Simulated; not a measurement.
# What other settings do to the phonons of (GaAs)3(MgS)1 [001] superlattice, started as zinc blende

Aim: a phonon run on (GaAs)3(MgS)1 [001] superlattice, started as zinc blende at the usual settings, then tests of other inputs against it.

Program: an electronic-structure code. Level of theory: DFT LDA, scalar-relativistic, plane waves, PAW. Results are calculated unless marked as measured.

The structure was built from a prototype and need not be the compound's stable phase.

### 1. The starting structure

Symmetry: Pmm2, No. 25, orthorhombic system. Conventional cell: a = 3.957 Å, b = 3.996 Å, c = 11.252 Å, α = 90.00°, β = 90.00°, γ = 90.00°. As has 4 Ga at 2.40 to 2.45 Å nearest. As has 4 Ga at 2.41 to 2.46 Å nearest. Nearest to As lie 2 Ga at 2.39 Å and 2 Mg at 2.49 Å. Nearest to Ga lie 2 S at 2.39 Å and 2 As at 2.40 Å. Nearest to Ga lie 4 As at 2.41 to 2.45 Å. Nearest to Ga lie 4 As at 2.39 to 2.46 Å. Farther neighbours and most contacts between anions are not listed.

### 2. Modes at Γ

The cell comes from relaxations at this level that are not shown. The zone centre is the only wavevector solved here; it holds the modes that light can see, as far as symmetry allows. No field response is asked, since the mesh shows no gap.

input.yaml reads:

```yaml
crystal:
  lattice:
    - [2.7980716465, 2.7980716465, 0.0]
    - [-2.8258871235, 2.8258871235, 0.0]
    - [0.0, 0.0, 11.2517200442]
  atoms:
    - { symbol: As, position: [0.5, 0.0, 0.1229510925] }
    - { symbol: As, position: [1.0, 0.5, 0.3710015129] }
    - { symbol: As, position: [0.5, 0.0, 0.6180840792] }
    - { symbol: Ga, position: [0.0, 0.0, 0.0028718072] }
    - { symbol: Ga, position: [0.5, 0.5, 0.2493459244] }
    - { symbol: Ga, position: [0.0, 0.0, 0.4983856078] }
    - { symbol: Mg, position: [0.5, 0.5, 0.750829773] }
    - { symbol: S, position: [1.0, 0.5, 0.8865302029] }
kpoints:
  mp_grid: { grid: [12, 12, 4] }
hamiltonian:
  xc: lda
scf:
  occupations: { method: methfessel_paxton, width: 0.2 }
output:
  eigenvalues: true
phonons:
  method: dfpt
```

Started as:

```
$ dft run input.yaml --threads 4 --pin off --max-ram 14336MiB --backend cpu --events-out ev --progress --plain --runs-dir out
```

Numbers of over 12 decimals in the logs are rounded to 6 here.

Output:

```text
zone centre: on kpoints.mp_grid the ground state, and the responses unless they are solved on pairs of k-points, stand on 222 of the mesh's 576 k-points, reduced under 2 symmetry operations, with k and −k counted as one. Each operation leaves every solved displacement unchanged or reverses it
Engine: dft, aarch64-unknown-linux-gnu
Pseudopotentials: kind: paw
Pseudopotential: As, paw, valence charge 15, recommended cutoff 420 eV (normal), As.paw
Pseudopotential: Ga, paw, valence charge 13, recommended cutoff 420 eV (normal), Ga.paw
Pseudopotential: Mg, paw, valence charge 10, recommended cutoff 420 eV (normal), Mg.paw
Pseudopotential: S, paw, valence charge 6, recommended cutoff 420 eV (normal), S.paw
Functional definition: SPW92
  exchange = slater_x
  correlation = pw_c
Crystal: 8 atoms, lattice volume = 177.935 Å³
Basis set: ecut = 420 eV, 3461 PW (Γ), exchange–correlation on 54×54×160 points (8 copies of the dense FFT grid, shifted against one another)
Bands: 60, of which v1, the nominal top of the filled ones, is band 50 counted from 1 (49 counted from 0)
Symmetry: 4 space group operations
k-points: 222 of 576 (irreducible under 2 space group operations, time reversal used)
Non-local potential: As, projectors of the file, l = 0: 2, l = 1: 2, l = 2: 3, l = 3: 1
Non-local potential: Ga, projectors of the file, l = 0: 2, l = 1: 2, l = 2: 3, l = 3: 1
Non-local potential: Mg, projectors of the file, l = 0: 3, l = 1: 2, l = 2: 1
Non-local potential: S, projectors of the file, l = 0: 2, l = 1: 2, l = 2: 2
PAW form: soft (Blöchl's): semilocal exchange-correlation on the pseudo side does not see the compensation charge
PAW frozen core: As, regenerated for the run's functional, and the local potential with it (the file was generated under x = pbe(κ = 0.804, μ = 0.219515), c = pbe(β = 0.066725))
PAW frozen core: Ga, regenerated for the run's functional, and the local potential with it (the file was generated under x = pbe(κ = 0.804, μ = 0.219515), c = pbe(β = 0.066725))
PAW frozen core: Mg, regenerated for the run's functional, and the local potential with it (the file was generated under x = pbe(κ = 0.804, μ = 0.219515), c = pbe(β = 0.066725))
PAW frozen core: S, regenerated for the run's functional, and the local potential with it (the file was generated under x = pbe(κ = 0.804, μ = 0.219515), c = pbe(β = 0.066725))
PAW one-centre angular grid: As, 590 points (default); XC on 64 Gauss nodes
PAW one-centre angular grid: Ga, 590 points (default); XC on 64 Gauss nodes
PAW one-centre angular grid: Mg, 110 points (default); XC on 64 Gauss nodes
PAW one-centre angular grid: S, 110 points (default); XC on 64 Gauss nodes
Initial density: superposition of atomic densities (neutral atoms: chi_scale 0, normalization atom), corrected by the library's trained network
Initial wavefunctions: pseudopotential atomic-orbital guess
Functional: x = slater, c = lda
SCF iter   1: F=—  HF=-28216.860982 eV  |F-HF|=—  |Δ(HF+E_count)|=         —  Δρ=5.76e-3  dr2=7.00e-2  ethr=1.77e-3  ⟨swp⟩=6.0  Hψ=44626  notcnv=0
preconditioner: auto → LDOS  [metal: Δε(μ)=0.120 eV  Ē_g=13.811 eV  σ=0.200 eV  W_gap=0.47  n_scr=48 (ndim 8)  ℏωp=21.9 eV  f_vac=0.064  D(μ)=0.40/eV (n_scr^D=2)  β→1.0]
SCF iter   2: F=—  HF=-28216.881533 eV  |F-HF|=—  |Δ(HF+E_count)|=   2.06e-2  S|Δr|=    0.00e0  Δρ=4.17e-3  dr2=2.39e-1  ethr=7.00e-5  ⟨swp⟩=2.0  Hψ=26844  notcnv=0  defer=474
SCF iter   3: F=—  HF=-28216.845466 eV  |F-HF|=—  |Δ(HF+E_count)|=   3.61e-2  S|Δr|=    0.00e0  Δρ=1.16e-3  dr2=1.96e-2  ethr=7.00e-5  ⟨swp⟩=3.0  Hψ=24170  notcnv=0  defer=474
SCF iter   4: F=—  HF=-28216.842216 eV  |F-HF|=—  |Δ(HF+E_count)|=   3.25e-3  S|Δr|=    0.00e0  Δρ=3.96e-4  dr2=7.04e-4  ethr=1.96e-5  ⟨swp⟩=2.0  Hψ=16122  notcnv=0  defer=1
SCF iter   5: F=—  HF=-28216.842010 eV  |F-HF|=—  |Δ(HF+E_count)|=   2.06e-4  S|Δr|=    0.00e0  Δρ=1.04e-4  dr2=1.23e-4  ethr=7.04e-7  ⟨swp⟩=2.0  Hψ=21632  notcnv=0  defer=1
SCF iter   6: F=—  HF=-28216.841988 eV  |F-HF|=—  |Δ(HF+E_count)|=   2.12e-5  S|Δr|=    0.00e0  Δρ=3.38e-5  dr2=7.24e-6  ethr=1.23e-7  ⟨swp⟩=2.0  Hψ=22650  notcnv=0  defer=1
SCF iter   7: F=—  HF=-28216.841986 eV  |F-HF|=—  |Δ(HF+E_count)|=   2.83e-6  S|Δr|=    0.00e0  Δρ=1.43e-5  dr2=7.09e-7  ethr=7.24e-9  ⟨swp⟩=2.0  Hψ=15064  notcnv=0  defer=1
SCF iter   8: F=—  HF=-28216.841986 eV  |F-HF|=—  |Δ(HF+E_count)|=   6.51e-8  S|Δr|=    0.00e0  Δρ=4.18e-6  dr2=3.12e-8  ethr=7.09e-10  ⟨swp⟩=2.0  Hψ=18777  notcnv=0  defer=1
SCF iter   9: F=—  HF=-28216.841986 eV  |F-HF|=—  |Δ(HF+E_count)|=   8.61e-9  S|Δr|=    0.00e0  Δρ=1.29e-6  dr2=2.79e-9  ethr=3.12e-11  ⟨swp⟩=2.0  Hψ=22711  notcnv=0  defer=1
SCF iter  10: F=—  HF=-28216.841986 eV  |F-HF|=—  |Δ(HF+E_count)|=  3.64e-10  S|Δr|=    0.00e0  Δρ=4.23e-7  dr2=1.99e-10  ethr=2.79e-12  ⟨swp⟩=2.0  Hψ=18672  notcnv=0  defer=1
SCF iter  11: F=—  HF=-28216.841986 eV  |F-HF|=—  |Δ(HF+E_count)|=  4.37e-11  S|Δr|=    0.00e0  Δρ=1.42e-7  dr2=2.40e-11  ethr=1.00e-12  ⟨swp⟩=2.0  Hψ=13801  notcnv=0  defer=1
SCF iter  12: F=-28216.841986 eV  HF=-28216.841986 eV  |F-HF|=7.28e-12  |Δ(HF+E_count)|=  7.28e-12  S|Δr|=    0.00e0  Δρ=4.78e-8  dr2=3.01e-12  ethr=1.00e-12  ⟨swp⟩=10.8  Hψ=69828  notcnv=0
SCF 1 converged in 12 iterations: F = -28216.841986 eV  dr2 = 3.01e-12
  greatest PAW one-centre occupation: 1.000 electrons in one spin orbital (limit 2), on the Mg atom at site 6 (counted from 0), in its partial waves of l = 1
DFPT response loops at Γ: preconditioner auto → Kerker (q_TF=auto, 2.478 Å⁻¹) (partly filled bands, converged f_vac=0.052); β = 1.00, the filter's whole step (`scf.mixing.beta` (0.50) is not read by the response loops under this deck's `scf.mixing.preconditioner`; to damp them name `kerker` or `kerker_dos`, under which they read `scf.mixing.beta`, and type it under 1.00, their step now; both keys bind the ground state too); Broyden in place of MSR1
SCF converged after 12 iterations
Stability not checked: this state was not tested for a lower state beside it, because cold or Methfessel-Paxton smearing, or corrected tetrahedra, fill the levels in a way that the test cannot read (fill_not_monotonic; see scf.lower_state_search)
Free energy (F): -28216.841986 eV
Harris-Foulkes:  -28216.841986 eV  (|F-HF|=7.28e-12)
Internal energy: -28216.842032 eV  (E = F + TS)
E sigma→0 (E₀):  -28216.841997 eV
Entropy (-TS):   0.000046 eV (0.006 meV/atom)
Fermi energy:    7.723646 eV
Step filling:    the computed levels leave a gap of 0.0038 eV = 0.0 smearing widths at the electron count; against every level under it full and every level over it empty, smearing changes F+E_penalty+E_count by -0.772 meV and its σ→0 estimate by -0.784 meV
--- Per-component energies (eV) ---
  E_band       = -1347.496849
  E_kinetic    = 846.477655
  E_local      = -14744.267370  (includes V_loc(G=0)·N_el)
  E_nonlocal   = -589.364258
  E_hartree    = 7138.954009
  E_xc         = -570.076997
  E_vxc        = -541.978849  (∫ρ·V_xc dr)
  E_paw        = -11840.399095  (= ΣΔE_a)
  E_vpaw       = -596.271742  (= ΣTr[D̂ρ^β])
  E_aug_tail   = -0.000324  (compensation charges beyond the density's cutoff)
  E_ewald      = -8469.880458
  E_core_change = 11.714807  (= ΣΔE_core)
  E_smearing   = 0.000046  (= −TS)
  E_closure    = 0.000000  (closes the sum)
  Σ components = -28216.841986   (vs F -28216.841986, Δ=0.00e0)
--- Band table (eV; the first three rows and the last of 222) ---
  k-point 0: bands = [... 46 lower, 6.0351, 6.7060, 7.0214, 7.4947, 7.6446, 8.5453, 8.7663, 9.5130, ... 6 higher]
  k-point 1: bands = [... 46 lower, 6.0972, 6.0979, 6.9573, 7.5758, 7.9797, 8.5910, 8.8137, 9.4731, ... 6 higher]
  k-point 2: bands = [... 46 lower, 6.0128, 6.1613, 6.8847, 7.5045, 8.2675, 8.5797, 9.0083, 9.5098, ... 6 higher]
  k-point 221: bands = [... 46 lower, 4.3344, 4.4440, 5.1205, 5.2127, 9.4057, 9.4567, 9.5061, 9.9020, ... 6 higher]
--- Phonons (Γ-DFPT): 16 representative perturbations + reference, on 222 of 576 k-points (Σ response iterations 55) ---
  k mesh reduced under 2 symmetry operations, with k and −k counted as one. Each operation leaves every solved displacement unchanged or reverses it
  ASR residual: 5.017e-5 → 0.000e0 eV/Å²; symmetrization residual: 5.299e-6 eV/Å²
  ASR residual per site (eV/Å²): 4.81e-5 5.02e-5 3.71e-5 1.06e-5 6.45e-6 2.27e-5 3.09e-5 9.31e-6
  Γ frequencies (cm⁻¹): 0.00 0.00 0.00 56.47 59.45 61.80 73.93 76.15 88.17 119.04 150.27 229.92 230.49 234.38 245.11 255.92 263.49 264.98 271.77 279.35 284.30 292.27 326.80 332.64
  non-analytic LO–TO correction: not included (Born effective charges unavailable; polar crystals: no LO–TO splitting at Γ)
```

The job ended after 18 min (4 threads of Arm Neoverse V2, shared host; peak memory 6.8 GiB; 73 min of CPU time).

This step gave:

| Quantity | Value |
| --- | --- |
| volume per atom | 22.24 Å³ |
| gap on the k-mesh | 0 eV |
| sum-rule residual before enforcement | 5.02e-5 eV/Å² |
| point group | mm2 |
| highest optical mode at the zone centre (no LO-TO term) | 332.6 cm⁻¹ |
| lowest optical zone-centre mode | 56.47 cm⁻¹ |

Patterns of degenerate modes are one choice out of their space. Modes at Γ, with each element's share of the kinetic energy:

```
mode  frequency (cm⁻¹)  symmetry  As %  Ga %  Mg %  S %
   1               0.0  acoustic    46    43     5    7
   2               0.0  acoustic    46    43     5    7
   3               0.0  acoustic    46    43     5    7
   4              56.5        B1    43    47     5    6
   5              59.5        B2    50    42     7    1
   6              61.8        B2    57    29    12    2
   7              73.9        B1    45    54     0    0
   8              76.2        B2    13    75     0   11
   9              88.2        B1    12    10    42   36
  10             119.0        A1    49    46     1    3
  11             150.3        A1    40    35    10   15
  12             229.9        B2    37    39     0   24
  13             230.5        A1    74     8     1   17
  14             234.4        B2    41    43     0   16
  15             245.1        A1     9    72    13    5
  16             255.9        B2    32    30     0   38
  17             263.5        B1    50    50     0    0
  18             265.0        A1    47    52     0    0
  19             271.8        B1    53    47     0    0
  20             279.4        B1    39    34    14   13
  21             284.3        A1    31    37    18   14
  22             292.3        B1    12    15    34   39
  23             326.8        A1     4     7    51   39
  24             332.6        B2    23     0    76    1
```

Displacements in mode 4 (56.5 cm⁻¹), the largest set to 1:
```
As1 -0.78 -0.78  0.00
As2  0.19  0.19  0.00
As3  0.95  0.95  0.00
Ga4 -0.89 -0.89  0.00
Ga5  0.08  0.08  0.00
Ga6  1.00  1.00  0.00
Mg7 -0.72 -0.72  0.00
S8  -0.69 -0.69  0.00
```

Displacements in mode 5 (59.5 cm⁻¹), the largest set to 1:
```
As1 -0.23  0.23  0.00
As2  0.84 -0.84  0.00
As3 -0.72  0.72  0.00
Ga4 -0.30  0.30  0.00
Ga5 -0.19  0.19  0.00
Ga6  1.00 -1.00  0.00
Mg7 -0.73  0.73  0.00
S8  -0.29  0.29  0.00
```

Before it was imposed, the acoustic sum rule was missed by 5.0e-5 eV/Å². Small misses are needed for a sound result but don't prove that mesh and cutoff are converged. The lowest optical mode is real, 56.5 cm⁻¹.

### 3. Test: Raman by displacements

The change under test: Raman by displacements. Against the base run the input also has a cap on SCF iterations.

Changes to input.yaml since step 2:

```diff
@@ -20,2 +20,3 @@
   occupations: { method: methfessel_paxton, width: 0.2 }
+  max_iter: 80
 output:
@@ -23,2 +24,4 @@
 phonons:
-  method: dfpt
+  method: fd
+  supercell: [1, 1, 1]
+  raman: true
```

Output:

```text
Error: invalid value for `phonons.raman`: set with method: fd — Raman tensors are formed of the response to a field inside a basis, which finite displacements do not solve; remove raman or use method: dfpt
```

Wall time 0.02 s (4 threads); peak memory 0.03 GiB.

The program refused the input before any cycle.

The program's message: “Error: invalid value for `phonons.raman`: set with method: fd — Raman tensors are formed of the response to a field inside a basis, which finite displacements do not solve; remove raman or use method: …”

The fault put into the input: Raman tensors asked of finite displacements.

### 4. Test: a typed displacement of 0.01 Å

The change under test: a typed displacement of 0.01 Å. A short step drowns in force noise and a long one picks up anharmonic terms. Against the base run the input also has finite displacements, to which this key belongs, in place of linear response, in the unit cell.

Changes to input.yaml since step 3:

```diff
@@ -20,3 +20,2 @@
   occupations: { method: methfessel_paxton, width: 0.2 }
-  max_iter: 80
 output:
@@ -26,2 +25,2 @@
   supercell: [1, 1, 1]
-  raman: true
+  amplitude: 0.01
```

Output:

```text
Engine: dft, aarch64-unknown-linux-gnu
Pseudopotentials: kind: paw
Pseudopotential: As, paw, valence charge 15, recommended cutoff 420 eV (normal), As.paw
Pseudopotential: Ga, paw, valence charge 13, recommended cutoff 420 eV (normal), Ga.paw
Pseudopotential: Mg, paw, valence charge 10, recommended cutoff 420 eV (normal), Mg.paw
Pseudopotential: S, paw, valence charge 6, recommended cutoff 420 eV (normal), S.paw
Functional definition: SPW92
  exchange = slater_x
  correlation = pw_c
Crystal: 8 atoms, lattice volume = 177.935 Å³
Basis set: ecut = 420 eV, 3461 PW (Γ)
Bands: 60, of which v1, the nominal top of the filled ones, is band 50 counted from 1 (49 counted from 0)
Symmetry: 4 space group operations
k-points: 147 of 576 (time reversal used)
Non-local potential: As, projectors of the file, l = 0: 2, l = 1: 2, l = 2: 3, l = 3: 1
Non-local potential: Ga, projectors of the file, l = 0: 2, l = 1: 2, l = 2: 3, l = 3: 1
Non-local potential: Mg, projectors of the file, l = 0: 3, l = 1: 2, l = 2: 1
Non-local potential: S, projectors of the file, l = 0: 2, l = 1: 2, l = 2: 2
PAW form: soft (Blöchl's): semilocal exchange-correlation on the pseudo side does not see the compensation charge
PAW frozen core: As, regenerated for the run's functional, and the local potential with it (the file was generated under x = pbe(κ = 0.804, μ = 0.219515), c = pbe(β = 0.066725))
PAW frozen core: Ga, regenerated for the run's functional, and the local potential with it (the file was generated under x = pbe(κ = 0.804, μ = 0.219515), c = pbe(β = 0.066725))
PAW frozen core: Mg, regenerated for the run's functional, and the local potential with it (the file was generated under x = pbe(κ = 0.804, μ = 0.219515), c = pbe(β = 0.066725))
PAW frozen core: S, regenerated for the run's functional, and the local potential with it (the file was generated under x = pbe(κ = 0.804, μ = 0.219515), c = pbe(β = 0.066725))
PAW one-centre angular grid: As, 590 points (default); XC on 64 Gauss nodes
PAW one-centre angular grid: Ga, 590 points (default); XC on 64 Gauss nodes
PAW one-centre angular grid: Mg, 110 points (default); XC on 64 Gauss nodes
PAW one-centre angular grid: S, 110 points (default); XC on 64 Gauss nodes
Initial density: superposition of atomic densities (neutral atoms: chi_scale 0, normalization atom), corrected by the library's trained network
Initial wavefunctions: pseudopotential atomic-orbital guess
Functional: x = slater, c = lda
SCF iter   1: F=—  HF=-28216.860948 eV  |F-HF|=—  |Δ(HF+E_count)|=         —  Δρ=5.76e-3  dr2=7.00e-2  ethr=1.77e-3  ⟨swp⟩=6.0  Hψ=29529  notcnv=0
preconditioner: auto → LDOS  [metal: Δε(μ)=0.120 eV  Ē_g=13.811 eV  σ=0.200 eV  W_gap=0.47  n_scr=48 (ndim 8)  ℏωp=21.9 eV  f_vac=0.064  D(μ)=0.40/eV (n_scr^D=2)  β→1.0]
SCF iter   2: F=—  HF=-28216.881515 eV  |F-HF|=—  |Δ(HF+E_count)|=   2.06e-2  S|Δr|=    0.00e0  Δρ=4.17e-3  dr2=2.39e-1  ethr=7.00e-5  ⟨swp⟩=2.0  Hψ=17796  notcnv=0  defer=300
SCF iter   3: F=—  HF=-28216.845465 eV  |F-HF|=—  |Δ(HF+E_count)|=   3.60e-2  S|Δr|=    0.00e0  Δρ=1.16e-3  dr2=1.96e-2  ethr=7.00e-5  ⟨swp⟩=3.0  Hψ=16149  notcnv=0  defer=300
SCF iter   4: F=—  HF=-28216.842213 eV  |F-HF|=—  |Δ(HF+E_count)|=   3.25e-3  S|Δr|=    0.00e0  Δρ=3.96e-4  dr2=7.03e-4  ethr=1.96e-5  ⟨swp⟩=2.0  Hψ=10694  notcnv=0  defer=1
SCF iter   5: F=—  HF=-28216.842007 eV  |F-HF|=—  |Δ(HF+E_count)|=   2.06e-4  S|Δr|=    0.00e0  Δρ=1.04e-4  dr2=1.24e-4  ethr=7.03e-7  ⟨swp⟩=2.0  Hψ=14346  notcnv=0  defer=1
SCF iter   6: F=—  HF=-28216.841986 eV  |F-HF|=—  |Δ(HF+E_count)|=   2.09e-5  S|Δr|=    0.00e0  Δρ=3.38e-5  dr2=7.26e-6  ethr=1.24e-7  ⟨swp⟩=2.0  Hψ=15013  notcnv=0  defer=1
SCF iter   7: F=—  HF=-28216.841983 eV  |F-HF|=—  |Δ(HF+E_count)|=   3.32e-6  S|Δr|=    0.00e0  Δρ=1.43e-5  dr2=7.09e-7  ethr=7.26e-9  ⟨swp⟩=2.0  Hψ=10032  notcnv=0  defer=1
SCF iter   8: F=—  HF=-28216.841982 eV  |F-HF|=—  |Δ(HF+E_count)|=   6.54e-8  S|Δr|=    0.00e0  Δρ=4.18e-6  dr2=3.13e-8  ethr=7.09e-10  ⟨swp⟩=2.0  Hψ=12470  notcnv=0  defer=1
SCF iter   9: F=—  HF=-28216.841982 eV  |F-HF|=—  |Δ(HF+E_count)|=   8.62e-9  S|Δr|=    0.00e0  Δρ=1.29e-6  dr2=2.80e-9  ethr=3.13e-11  ⟨swp⟩=2.0  Hψ=15056  notcnv=0  defer=1
SCF iter  10: F=-28216.841982 eV  HF=-28216.841982 eV  |F-HF|=3.64e-11  |Δ(HF+E_count)|=  3.64e-10  S|Δr|=    0.00e0  Δρ=4.23e-7  dr2=2.00e-10  ethr=1.00e-12  ⟨swp⟩=9.7  Hψ=38054  notcnv=0
SCF 1 converged in 10 iterations: F = -28216.841982 eV  dr2 = 2.00e-10
[...]
Symmetry: 2 space group operations
k-points: 182 of 576 (time reversal used)
[...]
SCF 2 converged in 8 iterations: F = -28216.841470 eV  dr2 = 3.44e-11
[...]
SCF 3 converged in 9 iterations: F = -28216.841599 eV  dr2 = 3.46e-12
[...]
SCF 4 converged in 6 iterations: F = -28216.841593 eV  dr2 = 7.04e-11
[...]
SCF 5 converged in 8 iterations: F = -28216.841516 eV  dr2 = 2.98e-12
[...]
SCF 6 converged in 8 iterations: F = -28216.841529 eV  dr2 = 3.81e-11
[...]
SCF 7 converged in 6 iterations: F = -28216.841520 eV  dr2 = 6.01e-11
[...]
SCF 8 converged in 8 iterations: F = -28216.841421 eV  dr2 = 6.31e-12
[...]
SCF 14 converged in 7 iterations: F = -28216.841396 eV  dr2 = 6.58e-11
[...]
SCF 15 converged in 7 iterations: F = -28216.841454 eV  dr2 = 8.11e-11
[...]
SCF 16 converged in 5 iterations: F = -28216.841464 eV  dr2 = 4.22e-11
[...]
SCF 17 converged in 7 iterations: F = -28216.841487 eV  dr2 = 3.44e-11
[...]
```

It took 11 min on 4 threads; peak memory 1.9 GiB.

The run was cut off at its time limit.

The program's message: “Warning: RAYON”

### 5. What came out

```json
{"highest optical mode at the zone centre (no LO-TO term), base": "333 cm⁻¹", "lowest optical zone-centre mode, base": "56.5 cm⁻¹"}
```

What this shows: With Raman by displacements the run was refused at the start: Raman tensors asked of finite displacements. With a typed displacement of 0.01 Å the run was stopped at its time limit after 650 s, which says nothing on the setting. With no gap, or one that is small against the smearing, the frequencies hang on the k mesh and the smearing, most of all near Kohn anomalies. A semilocal functional can close a gap that the real compound would have, so the metallic treatment may be an artefact of the level. The starting cell was built on a prototype and not taken from a measurement, so the phase need not exist. These are harmonic frequencies at zero temperature: anharmonic shifts, linewidths and thermal expansion are left out.

[Logs are printed without paths, hosts, clocks, repeated set-up lines and the standing remarks that a program may print on its own settings, such as how far it seeks lower states.]

[Hosts, paths, dates, database ids (printed as entryN), source tags and the programs' standing remarks are cut or masked in the printed files.]
